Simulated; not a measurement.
# 3-layer puckered SnS (AB) in a perpendicular field, part 3 of 3

Aim: how the 3-layer puckered SnS (AB) screens a field along its normal, and what the field does to its bands. A positive field points along +c.

Plane-wave DFT, PBE-D3(BJ), built-in PAW.

So far, gap along the path (eV): step 3 (atoms held, field 0, start network) 0.953; step 5 (field -0.1 V/Å) 0.946; step 6 (field 0.2 V/Å) 0.926; step 7 (field -0.2 V/Å) 0.926; step 8 (field 0.35 V/Å) 0.874.

## (9) Response, atoms held

This step: plane-wave DFT, PBE-D3(BJ), built-in PAW; response to a field along the normal, atoms held.

The dipoles give the slope, and the difference of two potentials shows where the field is screened.

This step gave:

| Property | Result |
| --- | --- |
| equivalent conductor thickness p/(ε₀AE) | 15.97 Å |
| distance between the outer atoms | 14.19 Å |

The dipole of the cell by applied field:

```csv
applied field (V/Å),dipole of the cell (e·Å)
-0.200,-0.297
-0.100,-0.149
0.000,0
0.100,0.149
0.200,0.297
0.350,0.520
```

Local field over the applied field, running mean. From the potentials at -0.1 and 0.1 V/Å; running mean over 2.5 Å. Local field over applied field against z:

```csv
z (Å),local field over applied field
4.5,0.997
5.0,0.992
5.5,0.979
6.0,0.945
6.5,0.871
7.0,0.738
7.5,0.558
8.0,0.375
8.5,0.222
9.0,0.111
9.5,0.0567
10.0,0.0577
10.5,0.0653
11.0,0.0514
11.5,0.0500
12.0,0.0720
12.5,0.0885
13.0,0.0917
13.5,0.0926
14.0,0.0889
14.5,0.0722
15.0,0.0511
15.5,0.0509
16.0,0.0626
16.5,0.0560
17.0,0.0478
17.5,0.0632
18.0,0.0845
18.5,0.0919
19.0,0.0924
19.5,0.0903
20.0,0.0804
20.5,0.0569
21.0,0.0475
21.5,0.0615
22.0,0.0629
22.5,0.0521
23.0,0.0831
23.5,0.176
24.0,0.313
24.5,0.487
25.0,0.674
25.5,0.829
26.0,0.923
26.5,0.969
27.0,0.988
27.5,0.996
28.0,0.999
```

The induced electron density oscillates, so the rows of the table below give means over windows of 1.79 Å about each position, cut where the curve ends. Its maxima inside the range that stand out by 2 % of the span (Å: e/Å³ per V/Å): 7.9: 0.00374, 10.0: 6.0e-4, 11.6: 0.00107, 13.9: 0.00128, 15.6: 3.9e-4, 17.3: 8.8e-4, 19.5: 0.00130, 21.3: 5.7e-4, 22.9: 1.0e-3. Its minima: 9.2: -1.0e-3, 10.9: -5.8e-4, 12.7: -0.00130, 14.9: -8.8e-4, 16.5: -3.9e-4, 18.3: -0.00128, 20.6: -0.00107, 22.2: -6.0e-4, 24.3: -0.00374.

Electrons, planar mean, per unit field. Table of induced electron density by z; means over each step:

z (Å), induced electron density (e/Å³ per V/Å) and a bar from the least value:
```
     4.92    0.00005 ###################
     6.71    0.00126 ############################
     8.50    0.00158 ##############################
    10.29   -0.00008 ##################
    12.08   -0.00022 #################
    13.87    0.00046 ######################
    15.66   -0.00019 #################
    17.45   -0.00009 ##################
    19.24    0.00032 #####################
    21.03   -0.00016 #################
    22.82   -0.00007 ##################
    24.61   -0.00258 
    26.40   -0.00028 #################
```

The smaller of the gaps on the path and on the k-mesh, counted as 0 under 0.03 eV. Table of gap by applied field:

```csv
applied field (V/Å),gap (eV)
-0.200,0.926
-0.100,0.946
0.000,0.953
0.100,0.946
0.200,0.926
0.350,0.874
```

By hand: between -0.1 and 0.1 V/Å the dipole changes by 0.2970 e·Å, a slope of 1.485 e·Å²/V. A perfect conductor of thickness t has p = ε₀AEt, so t = 180.95 × 1.485 / 16.829 = 15.97 Å (e/ε₀ = 180.95 V·Å, A in Å²).

The induced dipole is that of a conductor 15.97 Å thick.

## (10) The same run with other settings

This step: plane-wave DFT, PBE-D3(BJ), built-in PAW.

A run with a changed input: it repeats the earlier run at 0.1 V/Å with kpoints.mp_grid.grid from [10, 12, 1] to [15, 18, 1], scf.occupations.width from 0.05 removed and scf.occupations.method from fermi_dirac to tetrahedron.

Input file input.yaml:

```yaml
crystal:
  lattice:
    - [4.1681088486, 0.0, 0.0]
    - [0.0, 4.0374774562, 0.0]
    - [0.0, 0.0, 32.1875560123]
  atoms:
    - { symbol: Sn, position: [0.0265839505, 0.0, 0.2796111639] }
    - { symbol: S, position: [0.466725242, 0.5, 0.2894278508] }
    - { symbol: S, position: [0.967387515, 0.0, 0.3598425615] }
    - { symbol: Sn, position: [0.5333043586, 0.5, 0.369784547] }
    - { symbol: Sn, position: [0.0371694024, 0.5, 0.4548075984] }
    - { symbol: S, position: [0.4688295315, 0.0, 0.4645386102] }
    - { symbol: S, position: [0.9688295315, 0.5, 0.5354613898] }
    - { symbol: Sn, position: [0.5371694024, 0.0, 0.5451924016] }
    - { symbol: Sn, position: [0.0333043586, 0.0, 0.630215453] }
    - { symbol: S, position: [0.467387515, 0.5, 0.6401574385] }
    - { symbol: S, position: [0.966725242, 0.0, 0.7105721492] }
    - { symbol: Sn, position: [0.5265839505, 0.5, 0.7203888361] }
kpoints:
  mp_grid: { grid: [15, 18, 1] }
  band_path:
    path:
      - [0, 0, 0]
      - [0.5, 0, 0]
      - [0.5, 0.5, 0]
      - [0, 0, 0]
      - [0, 0.5, 0]
      - [0.5, 0.5, 0]
    npoints: 16
hamiltonian:
  xc: pbe
  dispersion: d3bj
scf:
  occupations: { method: tetrahedron }
  convergence: { dr2_threshold: 1.0e-10 }
efield:
  axis: 3
  dipole_correction: true
  ramp_position: 0.97
  ramp_width: 0.06
  amplitude: 0.1
output:
  write_potential: true
  write_density: true
  volumetric_format: npy
```

Launch:

```
$ dft run input.yaml --threads 4 --pin off --max-ram 6144MiB --backend cpu --events-out ev --progress --plain --runs-dir out
```

Numbers of over 12 decimals in the logs are rounded to 6 here.

The program printed:

```text
[...]
Crystal: 12 atoms, lattice volume = 541.673 Å³
Basis set: ecut = 420 eV, 10575 PW (Γ)
Bands: 72, of which v1, the nominal top of the filled ones, is band 60 counted from 1 (59 counted from 0)
Symmetry: 2 space group operations
k-points: 80 of 270 (time reversal used)
[...]
SCF iter   1: F=—  HF=-41568.638898 eV  |F-HF|=—  |Δ(HF+E_count)|=         —  Δρ=2.64e-2  dr2=7.92e0  ethr=3.10e-3  p=0.157 e·Å  D=5.25e-2 V/Å  ΔV_dip=-1.69 eV  dr2_dipole=2.13e-3  V_vac-E_F(+/−)=6.47/5.20 eV  ⟨swp⟩=7.2  Hψ=23669  notcnv=0  defer=26
[...]
SCF iter  17: F=-41566.434406 eV  HF=-41566.434406 eV  |F-HF|=5.09e-11  |Δ(HF+E_count)|=  2.18e-11  Δρ=1.63e-8  dr2=2.29e-12  ethr=1.00e-12  p=0.149 e·Å  D=4.96e-2 V/Å  ΔV_dip=-1.60 eV  dr2_dipole=7.77e-13  V_vac-E_F(+/−)=5.02/3.66 eV  ⟨swp⟩=1.0  Hψ=11373  notcnv=0
SCF 1 converged in 17 iterations: F = -41566.434406 eV  dr2 = 2.29e-12
[...]
SCF converged after 17 iterations
Stability not checked: this state was not tested for a lower state beside it, because cold or Methfessel-Paxton smearing, or corrected tetrahedra, fill the levels in a way that the test cannot read (fill_not_monotonic; see scf.lower_state_search)
an eigenvalue changed by more than its tolerance at an iteration that met the thresholds in force, so the SCF went on 2 times: the last check found none over its tolerance
Free energy (F): -41566.434406 eV
[...]
Internal energy: -41566.434406 eV  (E = F + TS)
E sigma→0 (E₀):  -41566.434406 eV
Fermi energy:    2.376124 eV
Dipole field:    D = 0.049611 V/Å  (p = 0.148510 e·Å, saw-weighted, corrected)
Work function:   not extracted (applied field tilts the vacuum); planar V_es + V_field profile in the machine report
[...]
--- Band table (eV; the first three rows and the last of 80) ---
  k-point 0: bands = [... 56 lower, 0.4448, 1.8089, 1.9294, 2.0086, 3.3113, 4.3151, 5.4035, 5.4648, ... 8 higher]
  k-point 1: bands = [... 56 lower, 0.5946, 1.8036, 1.9100, 1.9925, 3.3361, 4.3324, 5.4233, 5.4942, ... 8 higher]
  k-point 2: bands = [... 56 lower, 0.8336, 1.7757, 1.8526, 1.9459, 3.4137, 4.3833, 5.4135, 5.4682, ... 8 higher]
  k-point 79: bands = [... 56 lower, 0.5579, 0.5727, 0.6206, 0.6599, 5.0646, 5.0922, 5.3682, 5.4021, ... 8 higher]
```

Wall time 89 s (4 threads of Intel Xeon Platinum 8559C (Emerald Rapids), shared host); peak memory 3.3 GiB.

This step gave:

| Item | Value |
| --- | --- |
| gap on the k-mesh | 0.9352 eV |
| dipole along the normal | 0.1485 e·Å |
| gap along the path | 0.9460 eV |
| smallest direct gap along the path | 1.028 eV |
| gap, the smaller of path and mesh | 0.9352 eV |

Electronic bands along the path, in eV, zero at the Fermi level:

```csv
point,band 57,band 58,band 59,band 60,band 61,band 62,band 63,band 64
Γ,-1.93,-0.57,-0.45,-0.37,0.94,1.94,3.03,3.09
halfway,-0.79,-0.75,-0.52,-0.31,1.41,1.54,1.98,2.35
X,-0.52,-0.52,-0.30,-0.25,1.43,1.45,1.75,1.78
halfway,-1.53,-1.51,-1.12,-1.11,1.88,1.89,2.63,2.64
S,-1.85,-1.84,-1.75,-1.72,2.76,2.78,2.92,2.97
halfway,-1.26,-0.60,-0.58,-0.44,1.47,1.91,2.04,2.40
Γ,-1.93,-0.57,-0.45,-0.37,0.94,1.94,3.03,3.09
halfway,-0.95,-0.84,-0.69,-0.60,1.48,1.86,2.24,2.26
Y,-0.66,-0.56,-0.15,-0.11,1.46,1.50,1.63,1.66
halfway,-1.57,-1.53,-1.36,-1.34,1.89,1.91,2.58,2.65
S,-1.85,-1.84,-1.75,-1.72,2.76,2.78,2.92,2.97
```

```csv
quantity,this run,earlier run,difference
dipole along the normal (e·Å),0.1485,0.1485,1.0e-6
gap along the path (eV),0.9460,0.9460,-6.4e-5
smallest direct gap along the path (eV),1.028,1.028,-4.0e-6
```

Nothing in the table moves by 0.01 in its unit (for the dipole 0.5 % and 5e-5 e·Å). The run took 17 SCF cycles against 16.

The path shows an indirect gap of 0.95 eV (valence top between Γ and X, conduction bottom at Γ). The least direct gap is 1.03 eV.

## (11) The same run with other settings

Another changed input: it repeats the earlier run at 0.1 V/Å with scf.mixing.preconditioner to ldos and scf.occupations.method from fermi_dirac to methfessel_paxton.

input.yaml: that of step 10 with these lines changed.

```diff
@@ -19,3 +19,3 @@
 kpoints:
-  mp_grid: { grid: [15, 18, 1] }
+  mp_grid: { grid: [10, 12, 1] }
   band_path:
@@ -33,4 +33,5 @@
 scf:
-  occupations: { method: tetrahedron }
+  occupations: { method: methfessel_paxton, width: 0.05 }
   convergence: { dr2_threshold: 1.0e-10 }
+  mixing: { preconditioner: ldos }
 efield:
```

The program printed:

```text
[...]
Crystal: 12 atoms, lattice volume = 541.673 Å³
Basis set: ecut = 420 eV, 10575 PW (Γ)
Bands: 72, of which v1, the nominal top of the filled ones, is band 60 counted from 1 (59 counted from 0)
Symmetry: 2 space group operations
k-points: 42 of 120 (time reversal used)
[...]
SCF iter   1: F=—  HF=-41568.638313 eV  |F-HF|=—  |Δ(HF+E_count)|=         —  Δρ=2.64e-2  dr2=7.91e0  ethr=3.10e-3  p=0.157 e·Å  D=5.25e-2 V/Å  ΔV_dip=-1.69 eV  dr2_dipole=2.10e-3  V_vac-E_F(+/−)=5.88/4.61 eV  ⟨swp⟩=7.8  Hψ=12828  notcnv=0  defer=8
[...]
SCF iter  18: F=-41566.434419 eV  HF=-41566.434419 eV  |F-HF|=1.46e-10  |Δ(HF+E_count)|=  2.55e-10  S|Δr|=    0.00e0  Δρ=9.68e-8  dr2=9.52e-11  ethr=1.00e-12  p=0.149 e·Å  D=4.96e-2 V/Å  ΔV_dip=-1.60 eV  dr2_dipole=1.45e-12  V_vac-E_F(+/−)=4.58/3.22 eV  ⟨swp⟩=13.0  Hψ=10326  notcnv=0
SCF 1 converged in 18 iterations: F = -41566.434419 eV  dr2 = 9.52e-11
[...]
SCF converged after 18 iterations
[...]
Free energy (F): -41566.434419 eV
[...]
Internal energy: -41566.434419 eV  (E = F + TS)
E sigma→0 (E₀):  -41566.434419 eV
Fermi energy:    2.813562 eV
Step filling:    the computed levels leave a gap of 0.9971 eV = 19.9 smearing widths at the electron count; against every level under it full and every level over it empty, smearing changes F+E_penalty+E_count by +2.19e-44 meV and its σ→0 estimate by -1.07e-42 meV
Dipole field:    D = 0.049609 V/Å  (p = 0.148504 e·Å, saw-weighted, corrected)
Work function:   not extracted (applied field tilts the vacuum); planar V_es + V_field profile in the machine report
[...]
--- Band table (eV; the first three rows and the last of 42) ---
  k-point 0: bands = [... 56 lower, 0.4447, 1.8088, 1.9293, 2.0085, 3.3112, 4.3151, 5.4034, 5.4647, ... 8 higher]
  k-point 1: bands = [... 56 lower, 0.7081, 1.7946, 1.8851, 1.9727, 3.3678, 4.3539, 5.4303, 5.5044, ... 8 higher]
  k-point 2: bands = [... 56 lower, 1.1073, 1.6676, 1.7972, 1.8731, 3.5492, 4.4599, 5.0497, 5.2229, ... 8 higher]
  k-point 41: bands = [... 56 lower, 0.5274, 0.5336, 0.6212, 0.6550, 5.1400, 5.1583, 5.2918, 5.3420, ... 8 higher]
```

The job ended after 59 s (4 threads; peak memory 2.2 GiB).

This step gave:

- gap on the k-mesh: 0.9971 eV
- gap, the smaller of path and mesh: 0.9460 eV

The electronic bands at the labelled points (eV, zero at the Fermi level of the run, which the smearing sets inside the gap):

```csv
point,band 57,band 58,band 59,band 60,band 61,band 62,band 63,band 64
Γ,-2.37,-1.00,-0.88,-0.81,0.50,1.50,2.59,2.65
halfway,-1.23,-1.18,-0.96,-0.75,0.98,1.10,1.54,1.92
X,-0.96,-0.95,-0.73,-0.69,0.99,1.01,1.32,1.35
halfway,-1.96,-1.95,-1.56,-1.54,1.44,1.46,2.19,2.20
S,-2.29,-2.28,-2.19,-2.16,2.33,2.34,2.48,2.53
halfway,-1.70,-1.04,-1.02,-0.87,1.03,1.48,1.60,1.96
Γ,-2.37,-1.00,-0.88,-0.81,0.50,1.50,2.59,2.65
halfway,-1.39,-1.28,-1.13,-1.04,1.05,1.42,1.80,1.82
Y,-1.10,-0.99,-0.59,-0.55,1.02,1.07,1.20,1.22
halfway,-2.01,-1.97,-1.80,-1.78,1.45,1.48,2.14,2.21
S,-2.29,-2.28,-2.19,-2.16,2.33,2.34,2.48,2.53
```

```csv
quantity,this run,earlier run,difference
dipole along the normal (e·Å),0.1485,0.1485,-4.4e-6
gap along the path (eV),0.9460,0.9460,1.0e-6
smallest direct gap along the path (eV),1.028,1.028,0
```

Nothing in the table moves by 0.01 in its unit (for the dipole 0.5 % and 5e-5 e·Å). The run took 18 SCF cycles against 16.

On this path the gap is indirect, 0.95 eV, with the valence top between Γ and X and the conduction bottom at Γ. The least direct gap is 1.03 eV.

## (12) Summary of results

* gap without field: 0.953 eV
* ionisation energy, upper face: 4.39 eV
* electron affinity, upper face: 3.43 eV
* equivalent conductor thickness, atoms held: 16.0 Å

**Reading.** The induced dipole equals that of a perfect conductor 15.97 Å thick, while the outer atoms lie 14.19 Å apart; an out-of-plane ε follows only once a thickness t is chosen, by 1 − 1/ε = 15.97 Å / t. The gap goes from 0.95 eV to 0.87 eV at 0.35 V/Å. Semilocal functionals give gaps that are too small, and excitons are not included. Spin-orbit coupling is left out, which matters for the bands of elements this heavy.

[Logs are printed without paths, hosts, clocks, repeated set-up lines and the standing remarks that a program may print on its own settings, such as how far it seeks lower states.]

[Hosts, paths, dates, database ids (printed as entryN), source tags and the programs' standing remarks are cut or masked in the printed files.]

[Maps of the electrostatic potential energy from the program leave out the sawtooth potential of an applied field or a dipole correction, so their vacuum need not be flat; planar profiles and work functions include it.]
